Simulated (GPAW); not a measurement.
# rock-salt (TiN)₁₋ₓ(TaN)ₓ at x = 1: the N K absorption edge

Aim: the N K edge in rock-salt (TiN)₁₋ₓ(TaN)ₓ at x = 1, one member of a composition series.

Main program and level: GPAW 26.7.0; X-ray absorption from dipole matrix elements to empty bands, plane-wave PAW LDA, without spin-orbit coupling.

This is a report of a sequence of runs, with most program output left out.

## Step 1: Set-up

The structure is cubic, space group Fm-3m (No. 225). The conventional cell has a = 4.340 Å, b = 4.340 Å, c = 4.340 Å, α = 90.00°, β = 90.00°, γ = 90.00°. Nearest to Ta lie 6 N at 2.17 Å. Nearest to N lie 6 Ta at 2.17 Å. 16-atom rock-salt cell, 8 of 8 Ti sites taken by Ta at random, lattice constants typed for the ends and interpolated (Vegard). Farther neighbours and most contacts between anions are not listed.

Structure file:

```cif
data_structure
_symmetry_space_group_name_H-M 'P 1'
_symmetry_Int_Tables_number 1
_cell_length_a 6.1377
_cell_length_b 6.1377
_cell_length_c 6.1377
_cell_angle_alpha 60.000
_cell_angle_beta 60.000
_cell_angle_gamma 60.000
_cell_volume 163.49
loop_
_atom_site_label
_atom_site_type_symbol
_atom_site_fract_x
_atom_site_fract_y
_atom_site_fract_z
_atom_site_occupancy
Ta1 Ta 0.00000 0.00000 0.00000 1
N2 N 0.75000 0.25000 0.25000 1
Ta3 Ta 0.00000 0.00000 0.50000 1
N4 N 0.75000 0.25000 0.75000 1
Ta5 Ta 0.00000 0.50000 0.00000 1
N6 N 0.75000 0.75000 0.25000 1
Ta7 Ta 0.00000 0.50000 0.50000 1
N8 N 0.75000 0.75000 0.75000 1
Ta9 Ta 0.50000 0.00000 0.00000 1
N10 N 0.25000 0.25000 0.25000 1
Ta11 Ta 0.50000 0.00000 0.50000 1
N12 N 0.25000 0.25000 0.75000 1
Ta13 Ta 0.50000 0.50000 0.00000 1
N14 N 0.25000 0.75000 0.25000 1
Ta15 Ta 0.50000 0.50000 0.50000 1
N16 N 0.25000 0.75000 0.75000 1
```

## Step 2: The field without a hole

The ground state comes first: it tells whether the system has a gap, which decides how the excited electron is treated.

File scf.py:

```python
import numpy as np
from ase import Atoms
from ase.parallel import parprint, paropen
from gpaw import GPAW, PW, FermiDirac, Mixer, MixerDif, setup_paths
from gpaw.test import gen
setup_paths.insert(0, '.')
gen('N', name='nch1s', xcname='LDA', corehole=(1, 0, 0), write_xml=True)
from gpaw.mpi import world
world.barrier()

atoms = Atoms('TaNTaNTaNTaNTaNTaNTaNTaN',
    cell=[[0, 4.34, 4.34],
     [4.34, 0, 4.34],
     [4.34, 4.34, 0]],
    scaled_positions=[[0, 0, 0],
     [0.75, 0.25, 0.25],
     [0, 0, 0.5],
     [0.75, 0.25, 0.75],
     [0, 0.5, 0],
     [0.75, 0.75, 0.25],
     [0, 0.5, 0.5],
     [0.75, 0.75, 0.75],
     [0.5, 0, 0],
     [0.25, 0.25, 0.25],
     [0.5, 0, 0.5],
     [0.25, 0.25, 0.75],
     [0.5, 0.5, 0],
     [0.25, 0.75, 0.25],
     [0.5, 0.5, 0.5],
     [0.25, 0.75, 0.75]],
    pbc=True)
atoms.calc = calc = GPAW(legacy_gpaw=True, mode=PW(500, force_complex_dtype=True), xc='LDA', setups={1: 'nch1s'},
    kpts={'size': (5, 5, 5), 'gamma': True}, occupations=FermiDirac(0.05),
    charge=0, mixer=Mixer(0.1, 5, 50), maxiter=150,
    convergence={'density': 0.0001, 'eigenstates': 1e-6}, txt='scf.txt')
energy = atoms.get_potential_energy() + calc.get_reference_energy()
ef = calc.get_fermi_level()
out = dict(energy=energy, fermi=ef, forces=atoms.get_forces().tolist())
parprint(f'all-electron energy {energy:.4f} eV, Fermi level {ef:.4f} eV')
ev = np.array([[calc.get_eigenvalues(k, s) for k in range(len(calc.get_ibz_k_points()))] for s in range(calc.get_number_of_spins())])
out['homo'], out['lumo'], out['counts'] = ev[ev < ef].max(), ev[ev > ef].min(), sorted(set((ev < ef).sum((0, 2)).tolist()))
out['filled'] = (ev[:, 0] < ef).sum(1).tolist()
import json
with paropen('out.json', 'w') as f:
    json.dump(out, f)
```

Command:

```
$ OMP_NUM_THREADS=1 mpirun -n 4 gpaw python scf.py
```

The job ended after 2.2 min (4 MPI ranks of Intel Xeon at 2.50GHz (Skylake/Cascade Lake), shared host; peak memory 0.35 GiB; 8.7 min of CPU time).

The mesh shows no gap, so the system is treated as a metal and the core electron is put at the Fermi level (neutral cell).

## Step 3: Reference energy of the cell

The photon energy needs a difference of total energies, so the cell and mesh of the coming hole run are first run without a hole.

Changes to scf.py since step 2:

```diff
@@ -32,3 +32,3 @@
 atoms.calc = calc = GPAW(legacy_gpaw=True, mode=PW(500, force_complex_dtype=True), xc='LDA', setups={1: 'nch1s'},
-    kpts={'size': (5, 5, 5), 'gamma': True}, occupations=FermiDirac(0.05),
+    kpts={'size': (5, 5, 5), 'gamma': True}, occupations=FermiDirac(0.1),
     charge=0, mixer=Mixer(0.1, 5, 50), maxiter=150,
```

Run time: 3 min. Hardware: 4 MPI ranks; peak memory 0.35 GiB; 12 min of CPU time.

Reference energy: -3403319.839 eV with the cores included.

## Step 4: Spectrum with XCH, N atom 2

The holes are 6.1 Å apart. In GPAW the data set carries the hole's charge, so charge=0 means a charged cell and charge=-1 a neutral one. The excited electron is kept in the cell, where it fills the lowest empty states and screens the hole. After the field has converged, empty bands are computed with the density fixed and the dipole matrix elements are summed.

The absorber has 6 Ta at 2.17 Å (octahedral).

File xas.py:

```python
import numpy as np
from ase import Atoms
from ase.parallel import parprint, paropen
from gpaw import GPAW, PW, FermiDirac, Mixer, MixerDif, setup_paths
from gpaw.test import gen
setup_paths.insert(0, '.')
gen('N', name='fch1s', xcname='LDA', corehole=(1, 0, 1), write_xml=True)
from gpaw.mpi import world
world.barrier()

atoms = Atoms('TaNTaNTaNTaNTaNTaNTaNTaN',
    cell=[[0, 4.34, 4.34],
     [4.34, 0, 4.34],
     [4.34, 4.34, 0]],
    scaled_positions=[[0, 0, 0],
     [0.75, 0.25, 0.25],
     [0, 0, 0.5],
     [0.75, 0.25, 0.75],
     [0, 0.5, 0],
     [0.75, 0.75, 0.25],
     [0, 0.5, 0.5],
     [0.75, 0.75, 0.75],
     [0.5, 0, 0],
     [0.25, 0.25, 0.25],
     [0.5, 0, 0.5],
     [0.25, 0.25, 0.75],
     [0.5, 0.5, 0],
     [0.25, 0.75, 0.25],
     [0.5, 0.5, 0.5],
     [0.25, 0.75, 0.75]],
    pbc=True)
atoms.calc = calc = GPAW(legacy_gpaw=True, mode=PW(500, force_complex_dtype=True), xc='LDA', setups={1: 'fch1s'},
    kpts={'size': (5, 5, 5), 'gamma': True}, occupations=FermiDirac(0.1),
    charge=-1, mixer=Mixer(0.1, 5, 50), maxiter=150,
    convergence={'density': 0.0001, 'eigenstates': 1e-6}, txt='scf.txt')
energy = atoms.get_potential_energy() + calc.get_reference_energy()
ef = calc.get_fermi_level()
out = dict(energy=energy, fermi=ef, forces=atoms.get_forces().tolist())
parprint(f'all-electron energy {energy:.4f} eV, Fermi level {ef:.4f} eV')
ev = np.array([[calc.get_eigenvalues(k, s) for k in range(len(calc.get_ibz_k_points()))] for s in range(calc.get_number_of_spins())])
out['homo'], out['lumo'], out['counts'] = ev[ev < ef].max(), ev[ev > ef].min(), sorted(set((ev < ef).sum((0, 2)).tolist()))
out['filled'] = (ev[:, 0] < ef).sum(1).tolist()

from ase.units import Ha
from gpaw.xas import dipole_matrix_elements
nb = int(calc.get_number_of_electrons() / 2) + 126
top, nb = nb, nb + 8 + nb // 12
nscf = calc.fixed_density(kpts={'size': (6, 6, 6), 'gamma': True}, nbands=nb,
    convergence={'bands': top, 'eigenstates': 5e-3}, maxiter=60, txt='nscf.txt')
cell = atoms.cell.array
ops = [cell.T @ U.T @ np.linalg.inv(cell.T) for U in nscf.wfs.kd.symmetry.op_scc]
E = np.arange(-6, 30, 0.1)
fwhm = np.interp(E, [4, 25], [0.9, 3.5])
Y, X, zero, highest = 0, 0, 1e9, 1e9
for spin in range(nscf.get_number_of_spins()):
    wfs = nscf.wfs
    mine = wfs.bd.get_slice()  # this rank's bands
    A = dipole_matrix_elements(wfs.setups[1])
    eps = np.zeros((wfs.kd.nibzkpts, nb))
    d = np.zeros((3, A.shape[1], wfs.kd.nibzkpts, nb), complex)
    for kpt in wfs.kpt_u:
        if kpt.s == spin and 1 in kpt.P_ani:
            eps[kpt.k, mine] = kpt.eps_n * Ha
            d[:, :, kpt.k, mine] = (kpt.weight * wfs.nspins / 2) ** 0.5 * np.inner(A, kpt.P_ani[1])
    world.sum(eps)
    world.sum(d)
    T = np.einsum('amkn,bmkn->abkn', d, d.conj()).real
    T = sum(np.einsum('ai,ijkn,bj->abkn', R, T, R) for R in ops) / len(ops)
    empty = eps > ef
    zero, highest = min(zero, eps[empty].min()), min(highest, eps[:, top - 1].min())
    lines = [(eps, T, empty)] if spin == 0 else lines + [(eps, T, empty)]
for eps, T, empty in lines:
    f = np.einsum('aakn->akn', T).reshape(3, -1)
    x = eps.ravel() - zero
    w = np.interp(x, E, fwhm) / 2.35482
    g = np.exp(-0.5 * ((E[:, None] - x) / w) ** 2) / (w * (2 * np.pi) ** 0.5)
    Y = Y + (f * empty.ravel()) @ g.T
    X = X + (f * ~empty.ravel()) @ g.T
out.update(E=E.round(2).tolist(), xas=Y.tolist(), xes=X.tolist(), zero=zero, valid=highest - zero, nk=len(eps), nb=nb)
for i in range(0, len(E), 10):
    parprint(f'{E[i]:7.2f}', *(f'{v:10.3e}' for v in Y[:, i]))
import json
with paropen('out.json', 'w') as f:
    json.dump(out, f)
```

Command:

```
$ OMP_NUM_THREADS=1 mpirun -n 4 gpaw python xas.py
```

The job ended after 6.1 min (4 MPI ranks; peak memory 0.57 GiB; 24 min of CPU time).

The N K spectrum, N atom 2, excited-electron core hole (neutral cell) (energy from the lowest empty level; intensity scaled to a mean of 1 over the first 20 eV):

| E (eV) | intensity |
| --- | --- |
| -2.0 | 0.00 |
| -1.0 | 0.00 |
| 0.0 | 0.50 |
| 1.0 | 2.03 |
| 2.0 | 1.96 |
| 3.0 | 1.04 |
| 4.0 | 1.28 |
| 5.0 | 1.50 |
| 6.0 | 2.00 |
| 7.0 | 1.97 |
| 8.0 | 1.53 |
| 9.0 | 1.04 |
| 10.0 | 1.20 |
| 11.0 | 0.89 |
| 12.0 | 0.47 |
| 13.0 | 0.43 |
| 14.0 | 0.47 |
| 15.0 | 0.53 |
| 16.0 | 0.50 |
| 17.0 | 0.27 |
| 18.0 | 0.13 |
| 19.0 | 0.19 |
| 20.0 | 0.33 |
| 21.0 | 0.42 |
| 22.0 | 0.47 |
| 23.0 | 0.58 |
| 24.0 | 0.74 |
| 25.0 | 0.89 |
| 26.0 | 1.07 |
| 27.0 | 1.34 |
| 28.0 | 1.52 |
| 29.0 | 1.42 |

Main maxima below 24 eV (height): 1.5 eV (2.40), 6.5 eV (2.26), 10.1 eV (1.20) and 15.4 eV (0.55). A K edge sees empty p states; the first features are N p mixed into the empty d states of the Ta neighbours, and the broad ones above probably into the cations' higher empty bands.

The total-energy difference is 402.97 eV. One term is added: -7.76 eV, since the hole is spin-paired here and a spin-polarised one costs that much less in the free atom (computed apart). The photon energy is then 395.21 eV. The functional leaves an error in such absolute values: in the free atom LDA prices this hole 3.5 eV below PBE (computed apart), and PBE is itself good to a few eV.

## Step 5: Results

| Property | Result |
| --- | --- |
| absorber and edge | N K, atom 2 of the ground-state input (counted from 1) |
| surroundings | 6 Ta at 2.17 Å (octahedral) |
| highest intensity below 16 eV | 1.5 eV above the zero, height 2.40 |
| photon energy of the zero, with the added terms | 395.2 eV (raw 403.0 eV; LDA puts this hole about 4 eV below PBE, itself good to a few eV) |

**Reading.** The N K edge of atom 2, with 6 Ta at 2.17 Å (octahedral), has its highest intensity of the first 16 eV at 1.5 eV above the zero, near 397 eV in photon energy (LDA puts this hole about 4 eV below PBE, itself good to a few eV), 2.4 times the mean level of the first 20 eV (Gaussian full width 0.9 eV up to 4 eV, rising linearly to 3.5 eV at 25 eV). The holes are only 6.1 Å apart, so the shape is probably not converged with cell size; no larger cell was run here. Lifetime broadening is put in by hand, and intensities beyond about 20 eV depend on it and on the partial waves; weight that the partial waves miss at high energy is lost.

[Logs are printed without paths, hosts, clocks, repeated set-up lines and the standing remarks that a program may print on its own settings, such as how far it seeks lower states.]

[Hosts, paths, dates, database ids (printed as entryN), source tags and the programs' standing remarks are cut or masked in the printed files.]

[Lists of maxima count a maximum above −3 eV only where it reaches 4 % of the highest in the window and stands out from its surroundings by 2 % of it (1.5 % where it reaches 55 %); shoulders and weaker maxima are passed over, and of the rest the first, up to two pre-edge ones and the few strongest are named.]
